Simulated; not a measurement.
# Charge trapping in a frame of liquid 96GeO2-4CaO (mol %) from 2500 K (71 atoms), part 4 of 5

Does an extra electron or hole in a frame of liquid 96GeO2-4CaO (mol %) from 2500 K (71 atoms) stay spread out, or do the atoms trap it?

Kohn-Sham DFT, revPBE, PAW (set soft_2), plane waves.

The cell: 23 Ge, 1 Ca and 47 O. The starting topology of bonds comes from the classical model. Sampling is at Γ alone, for a cell whose shortest periodic width is 10 Å. The liquid is relaxed first.

So far. Step 7 (An extra electron, levels at the relaxed geometry): An extra electron, levels at the relaxed geometry: the energy stands 5.30 eV above that of the reference, with a moment of 0.94 μB. Step 8 (Neutral at the geometry of the electron): Neutral at the geometry of the electron: the energy stands 0.0588 eV above that of the reference.

### 9. An extra hole, atoms held

The electron count changes by one with the atoms held: a vertical process, on a uniform background, with spin and a narrow Fermi–Dirac smearing. Its energy against the neutral cell hangs on the program's zero of potential.

input.yaml

```yaml
crystal:
  lattice:
    - [10.367, 0.0, 0.0]
    - [0.0, 10.367, 0.0]
    - [0.0, 0.0, 10.367]
  atoms:
    [... the 71 atom lines of step 4 ...]
total_charge: 1
kpoints:
  mp_grid: { grid: [1, 1, 1] }
hamiltonian:
  xc: revpbe
scf:
  occupations: { method: fermi_dirac, width: 0.01 }
  lower_state_search: "off"
output:
  forces: true
  stress: true
  populations: true
  dos:
    method: { smearing: { sigma: 0.15 } }
    de: 0.1
    projected: { site_lists: { Ca: [Ca], Ge: [Ge], O: [O] } }
  eigenvalues: true
  write_density: true
  write_potential: true
  volumetric_format: npy
magnetization:
  spin_polarized: true
  initial_magnetization: 1
```

Started as:

```console
$ dft run input.yaml --threads 4 --pin off --max-ram 8192MiB --backend cpu --events-out ev --progress --plain --runs-dir out
```

Numbers of over 12 decimals in the logs are rounded to 6 here.

The program printed:

```text
[...]
Crystal: 71 atoms, lattice volume = 1114.190 Å³
Basis set: ecut = 420 eV, 21879 PW (Γ), exchange–correlation on 144×144×144 points (8 copies of the dense FFT grid, shifted against one another)
Bands: 378, of which v1, the nominal top of the filled ones, is band 307 counted from 1 (306 counted from 0)
Symmetry: 1 space group operations
[...]
k-points: 1
[...]
Starting moments: Σ|m| = 1 μB on 71 of 71 sites
[...]
SCF iter   1: F=—  HF=-127445.258772 eV  |F-HF|=—  |Δ(HF+E_count)|=         —  Δρ=4.62e-2 (↑4.53e-2 ↓4.62e-2)  dr2=7.00e1  dr2_m=2.01e-1  M=1.000 μB ∫|m|=1.069 μB  β_m=1.00  ethr=3.10e-3  ⟨swp⟩=7.0  Hψ=3126  notcnv=0  defer=60
[...]
SCF iter   2: F=—  HF=-127430.970272 eV  |F-HF|=—  |Δ(HF+E_count)|=         —  Δρ=2.95e-2 (↑2.77e-2 ↓2.95e-2)  dr2=2.39e1  dr2_m=1.89e-1  M=0.446 μB ∫|m|=0.626 μB  β_m=0.30  ethr=3.10e-3  ⟨swp⟩=3.0  Hψ=1284  notcnv=0  defer=124
[...]
SCF iter  12: F=—  HF=-127425.669492 eV  |F-HF|=—  |Δ(HF+E_count)|=   2.54e-2  Δρ=2.74e-3 (↑9.04e-4 ↓2.74e-3)  dr2=1.25e-1  dr2_m=2.24e-2  M=0.998 μB ∫|m|=1.106 μB  β_m=0.30  ethr=4.56e-5  ⟨swp⟩=3.0  Hψ=864  notcnv=0  defer=128
[...]
SCF iter  14: F=—  HF=-127425.663491 eV  |F-HF|=—  |Δ(HF+E_count)|=   9.77e-2  Δρ=1.78e-3 (↑5.64e-4 ↓1.78e-3)  dr2=4.51e-2  dr2_m=9.07e-3  M=0.991 μB ∫|m|=1.101 μB  β_m=0.18  ethr=2.04e-5  ⟨swp⟩=3.0  Hψ=1199  notcnv=0  defer=128
[...]
SCF iter  36: F=-127425.665142 eV  HF=-127425.665142 eV  |F-HF|=1.04e-8  |Δ(HF+E_count)|=  4.07e-10  Δρ=8.18e-7 (↑3.24e-7 ↓8.18e-7)  dr2=1.29e-8  dr2_m=1.98e-9  M=0.998 μB ∫|m|=1.121 μB  β_m=0.19  ethr=2.12e-12  ⟨swp⟩=5.5  Hψ=3298  notcnv=0
SCF iter  37: F=-127425.665142 eV  HF=-127425.665142 eV  |F-HF|=1.22e-9  |Δ(HF+E_count)|=  5.82e-10  Δρ=3.53e-7 (↑1.67e-7 ↓3.53e-7)  dr2=1.58e-9  dr2_m=5.72e-10  M=0.998 μB ∫|m|=1.121 μB  ethr=2.10e-12  ⟨swp⟩=5.5  Hψ=3181  notcnv=0
SCF 1 converged in 37 iterations: F = -127425.665142 eV  dr2 = 1.58e-9
[...]
SCF converged after 37 iterations
Magnetization: 0.9981 μB (306.9990 up, 306.0010 down)
Absolute magnetization: 1.1226 μB (∫|ρ↑−ρ↓|, with the PAW one-centre terms)
[...]
Per-site moments (μB) at R_I (Å): [(4.695657649222996e-5, 0.725167), (-0.000155493, 0.721375), (1.4919587992164312e-5, 0.717847), (-0.000103543, 0.728128), (-7.90156304139559e-5, 0.721673), [...]
Free energy (F): -127425.665142 eV
[...]
Internal energy: -127425.655938 eV  (E = F + TS)
E sigma→0 (E₀):  -127425.660540 eV
Entropy (-TS):   -0.009204 eV (-0.130 meV/atom)
Fermi energy:    2.885042 eV
[...]
Σ components = -127425.665142   (vs F -127425.665142, Δ=0.00e0)
--- Forces (eV/Å), atoms counted from 1 ---
  atom   1  Ge    -0.41105968     0.49799008    -0.13289598
  atom   2  Ge     0.00987892     0.22023991    -0.40303844
  atom   3  Ge     0.15464150    -0.25304444     0.07187653
  atom   4  Ge    -0.21010123    -0.16727585    -0.02934075
[...]
atom  71  O      0.04163852    -0.09736966     0.05832751
  max |Σ_I F_I| component: 8.64e-6 eV/Å
--- Stress (GPa, compression-positive) ---
       -0.960893      -0.008532      -0.253915
       -0.008532       0.901152      -0.173033
       -0.253915      -0.173033       0.665630
  P = ⅓ Tr σ = 0.2020 GPa (2.020 kbar)
--- Band table (eV) ---
[...]
--- Löwdin populations: 71 sites ---
  site symbol       q [e]    m [muB]
     0     Ge     12.3955    -0.0031
     1     Ge     12.4100    -0.0028
     2     Ge     12.4031    -0.0002
[...]
70      O      6.7213     0.0025
  spilling = 0.005419 (of n_electrons = 613.000000)
```

The job ended after 83 s (4 threads of Arm Neoverse V1, shared host; peak memory 2.4 GiB; 5.4 min of CPU time).

An extra hole, atoms held: the energy stands 3.26 eV below that of the reference, with a moment of 1.00 μB.

The levels nearest the highest filled one (over half full), pooled over k-points and spins:

```csv
level less the highest filled one (eV),occupation
-0.0729,1
-0.0518,0.999
-0.0263,0.988
0,0.856
0.0346,0.157
2.54,0
2.54,0
4.09,0
```

Spin density in the ac plane at fractional y = 0.328, with atoms of Ge and Ca and O within 0.2 Å of it.

Values in units of 1e-3 e/Å³, 13 rows by 16 columns, each cell a mean:
```
 0.0  0.9  1.3  0.3  0.0  0.0  0.0  0.0  0.0  0.0  0.0  0.0  0.0 -0.1  0.0 -0.1
-0.1  0.1  0.2  0.0  0.1  0.3  0.1  0.0  0.0  0.0  0.0  0.0 -0.1 -0.2  0.1  0.1
-0.2  0.0 -0.1  0.1  2.7  3.7  0.3  0.0  0.0  0.1  0.0  0.0 -0.1 -0.3  0.0 -0.4
 2.5  0.2 -0.2  0.1  1.1  0.9  0.0  0.0  0.4  1.9  0.3  0.0  0.0 -0.1 -0.5 -0.3
 0.1 -0.5 -0.3  0.1  0.6  0.4 -0.1 -0.1  0.1  1.4  0.1  0.0  0.0 -0.2 -0.2  0.4
 0.2 -0.3  0.0  0.5  4.0  3.3 -0.1 -0.2  0.0  0.2  0.0  0.0  0.0 -0.1  0.1  1.1
-0.4 -0.2 -0.1  0.0  0.5  0.4  0.2  0.5  0.1  0.0  0.0  0.0  0.0  0.0  0.0 -0.2
-0.2  0.1  2.9  2.5 -0.1 -0.3  0.7  1.4  0.2  0.0  0.0  0.0  0.0  0.0  0.3  0.1
 0.2  0.0  8.1  6.9  0.0 -0.2 -0.2 -0.1 -0.1  0.0  0.0  0.0  0.0  0.0 -0.1 -0.1
 0.0  0.1  2.6  2.3  0.1  0.0  0.1  0.2  0.0  0.0  0.0  0.0  0.0  0.0 -0.2 -0.3
 0.0  0.0  0.0  0.0  0.0  0.0  0.0  0.0  0.0  0.0  0.2  0.0  0.0  0.0 -0.1 -0.1
 0.0  0.0  0.0  0.0  0.0  0.0  0.0  0.0  0.0  0.1  0.2  0.0  0.0  0.0  0.0  0.0
 0.0  0.0  0.6  0.4  0.0  0.0  0.0  0.0  0.0  0.0  0.0  0.0  0.0  0.0 -0.1  0.0
```
Columns run along a (10.4 Å), rows up along c (10.4 Å). Atoms in or near the plane, at fractional coordinates: Ge at (0.01, 0.30), Ca at (0.07, 0.72), O at (0.18, 0.34), O at (0.58, 0.66).

### 10. An extra hole, atoms relaxed

The atoms now respond to the charge; the energy gained comes from screening by the atoms, from trapping if the charge localises, and from any strain left in the reference.

input.yaml, the sections that differ from step 9:

```yaml
output:
  forces: true
relax:
  f_tol: 0.05
  max_steps: 90
# crystal, total_charge, kpoints, hamiltonian, scf, magnetization: as in step 9
```

The program printed:

```text
[...]
Crystal: 71 atoms, lattice volume = 1114.190 Å³
Basis set: ecut = 420 eV, 21879 PW (Γ), exchange–correlation on 144×144×144 points (8 copies of the dense FFT grid, shifted against one another)
Bands: 378, of which v1, the nominal top of the filled ones, is band 307 counted from 1 (306 counted from 0)
Symmetry: 1 space group operations
[...]
k-points: 1
[...]
Starting moments: Σ|m| = 1 μB on 71 of 71 sites
[...]
SCF iter   1: F=—  HF=-127445.258771 eV  |F-HF|=—  |Δ(HF+E_count)|=         —  Δρ=4.62e-2 (↑4.53e-2 ↓4.62e-2)  dr2=7.00e1  dr2_m=2.01e-1  M=1.000 μB ∫|m|=1.069 μB  β_m=1.00  ethr=3.10e-3  ⟨swp⟩=7.0  Hψ=3126  notcnv=0  defer=60
[...]
SCF iter   2: F=—  HF=-127430.970269 eV  |F-HF|=—  |Δ(HF+E_count)|=         —  Δρ=2.95e-2 (↑2.77e-2 ↓2.95e-2)  dr2=2.39e1  dr2_m=1.89e-1  M=0.446 μB ∫|m|=0.626 μB  β_m=0.30  ethr=3.10e-3  ⟨swp⟩=3.0  Hψ=1284  notcnv=0  defer=124
[...]
SCF iter  12: F=—  HF=-127425.669488 eV  |F-HF|=—  |Δ(HF+E_count)|=   2.54e-2  Δρ=2.74e-3 (↑9.04e-4 ↓2.74e-3)  dr2=1.25e-1  dr2_m=2.24e-2  M=0.998 μB ∫|m|=1.106 μB  β_m=0.30  ethr=4.56e-5  ⟨swp⟩=3.0  Hψ=864  notcnv=0  defer=128
[...]
SCF iter  14: F=—  HF=-127425.663497 eV  |F-HF|=—  |Δ(HF+E_count)|=   9.78e-2  Δρ=1.78e-3 (↑5.64e-4 ↓1.78e-3)  dr2=4.52e-2  dr2_m=9.07e-3  M=0.991 μB ∫|m|=1.101 μB  β_m=0.18  ethr=2.04e-5  ⟨swp⟩=3.0  Hψ=1199  notcnv=0  defer=128
[...]
SCF iter  26: F=-127425.665139 eV  HF=-127425.665141 eV  |F-HF|=2.53e-6  |Δ(HF+E_count)|=   1.37e-6  Δρ=2.17e-5 (↑8.97e-6 ↓2.17e-5)  dr2=4.43e-6  dr2_m=1.85e-6  M=0.998 μB ∫|m|=1.121 μB  β_m=0.24  ethr=3.00e-10  ⟨swp⟩=1.0  Hψ=1735  notcnv=0
SCF iter  27: F=-127425.665141 eV  HF=-127425.665142 eV  |F-HF|=1.26e-6  |Δ(HF+E_count)|=   6.85e-7  Δρ=1.18e-5 (↑6.95e-6 ↓1.18e-5)  dr2=1.90e-6  dr2_m=4.93e-7  M=0.998 μB ∫|m|=1.121 μB  ethr=3.00e-10  ⟨swp⟩=1.0  Hψ=1727  notcnv=0
SCF 1 converged in 27 iterations: F = -127425.665141 eV  dr2 = 1.90e-6
[...]
relax step   1: F+E_penalty+E_count = -127425.66514072 eV  Δ(F+E_penalty+E_count) = +0.000e0 eV  max|allowed force component| = 2.181e0 eV/Å  Δτ_max = 0.0000 Å  (27 SCF iters, dr2 threshold 6.25e-5 eV, accepted)
[... from here on, the SCF cycles and remarks between the steps are left out ...]
relax step   2: F+E_penalty+E_count = -127425.95888373 eV  Δ(F+E_penalty+E_count) = -2.937e-1 eV  max|allowed force component| = 1.546e0 eV/Å  Δτ_max = 0.1371 Å  (13 SCF iters, dr2 threshold 1.00e-4 eV, accepted)
relax step   3: F+E_penalty+E_count = -127426.15366228 eV  Δ(F+E_penalty+E_count) = -1.948e-1 eV  max|allowed force component| = 6.879e-1 eV/Å  Δτ_max = 0.1949 Å  (9 SCF iters, dr2 threshold 1.00e-4 eV, accepted)
relax step   4: F+E_penalty+E_count = -127426.22412256 eV  Δ(F+E_penalty+E_count) = -7.046e-2 eV  max|allowed force component| = 3.681e-1 eV/Å  Δτ_max = 0.0636 Å  (7 SCF iters, dr2 threshold 9.37e-5 eV, accepted)
relax step   5: F+E_penalty+E_count = -127426.27504842 eV  Δ(F+E_penalty+E_count) = -5.093e-2 eV  max|allowed force component| = 3.508e-1 eV/Å  Δτ_max = 0.0795 Å  (8 SCF iters, dr2 threshold 2.68e-5 eV, accepted)
relax step   6: F+E_penalty+E_count = -127426.31031699 eV  Δ(F+E_penalty+E_count) = -3.527e-2 eV  max|allowed force component| = 1.973e-1 eV/Å  Δτ_max = 0.0943 Å  (8 SCF iters, dr2 threshold 3.52e-5 eV, accepted)
relax step   7: F+E_penalty+E_count = -127426.32482010 eV  Δ(F+E_penalty+E_count) = -1.450e-2 eV  max|allowed force component| = 9.110e-2 eV/Å  Δτ_max = 0.0431 Å  (8 SCF iters, dr2 threshold 1.23e-5 eV, accepted)
relax step   8: F+E_penalty+E_count = -127426.33555199 eV  Δ(F+E_penalty+E_count) = -1.073e-2 eV  max|allowed force component| = 7.856e-2 eV/Å  Δτ_max = 0.0552 Å  (11 SCF iters, accepted)
relax step   9: F+E_penalty+E_count = -127426.33026134 eV  Δ(F+E_penalty+E_count) = +5.291e-3 eV  max|allowed force component| = 1.538e-1 eV/Å  Δτ_max = 0.0296 Å  (10 SCF iters, rejected (line search))
relax step  10: F+E_penalty+E_count = -127426.33717007 eV  Δ(F+E_penalty+E_count) = -1.618e-3 eV  max|allowed force component| = 8.879e-2 eV/Å  Δτ_max = 0.0144 Å  (10 SCF iters, accepted)
relax step  11: F+E_penalty+E_count = -127426.33904133 eV  Δ(F+E_penalty+E_count) = -1.871e-3 eV  max|allowed force component| = 4.506e-2 eV/Å  Δτ_max = 0.0186 Å  (6 SCF iters, dr2 threshold 5.86e-6 eV, accepted)
relax step  12: F+E_penalty+E_count = -127426.33904178 eV  Δ(F+E_penalty+E_count) = -4.523e-7 eV  max|allowed force component| = 4.501e-2 eV/Å  Δτ_max = 0.0000 Å  (5 SCF iters, accepted)
SCF converged after 5 iterations
Magnetization: 1.0000 μB (307.0000 up, 306.0000 down)
Absolute magnetization: 1.1418 μB (∫|ρ↑−ρ↓|, with the PAW one-centre terms)
[...]
Per-site moments (μB) at R_I (Å): [(-0.00024032, 0.722652), (3.12838555685659e-6, 0.721323), (-9.785863993167912e-6, 0.718128), (2.1892555752142873e-6, 0.731157), (-3.5835552249860582e-6, 0.724206), [...]
Free energy (F): -127426.339042 eV
[...]
Internal energy: -127426.339042 eV  (E = F + TS)
E sigma→0 (E₀):  -127426.339042 eV
Fermi energy:    3.518406 eV
[...]
Σ components = -127426.339042   (vs F -127426.339042, Δ=0.00e0)
--- Forces (eV/Å), atoms counted from 1 ---
  atom   1  Ge     0.02329607     0.02797190    -0.01362258
  atom   2  Ge     0.01339533     0.04119982    -0.01771183
  atom   3  Ge    -0.02760205    -0.00644515    -0.01567051
  atom   4  Ge     0.00310873     0.00385582     0.00687939
[...]
atom  71  O      0.00319574    -0.00177775    -0.00249302
  max |Σ_I F_I| component: 2.92e-5 eV/Å
--- Relaxed structure (12 steps of the walk, 11 accepted, 0 SCFs on fresh bases) ---
  F+E_penalty+E_count = -127426.33904178 eV   max|allowed force component| = 4.501e-2 eV/Å
  atoms:
    - { symbol: Ge, position: [0.584344, 0.650631, 0.633132] }
    - { symbol: Ge, position: [0.501772, 0.551152, 0.359473] }
    - { symbol: Ge, position: [0.086821, 0.202328, 0.022021] }
    - { symbol: Ge, position: [0.805487, 0.107223, 0.411906] }
[...]
- { symbol: O, position: [0.915450, 0.980215, 0.379790] }
```

Elapsed: 4.6 min, on 4 threads; peak memory 2.4 GiB; 18 min of CPU time.

The relaxation converged after 12 steps, 0.674 eV below its start, with a largest force component of 0.045 eV/Å.

An extra hole, atoms relaxed: the energy stands 3.93 eV below that of the reference, with a moment of 1.00 μB.

(Part 4 of 5 ends here.)

[Logs are printed without paths, hosts, clocks, repeated set-up lines and the standing remarks that a program may print on its own settings, such as how far it seeks lower states.]

[Hosts, paths, dates, database ids (printed as entryN), source tags and the programs' standing remarks are cut or masked in the printed files.]
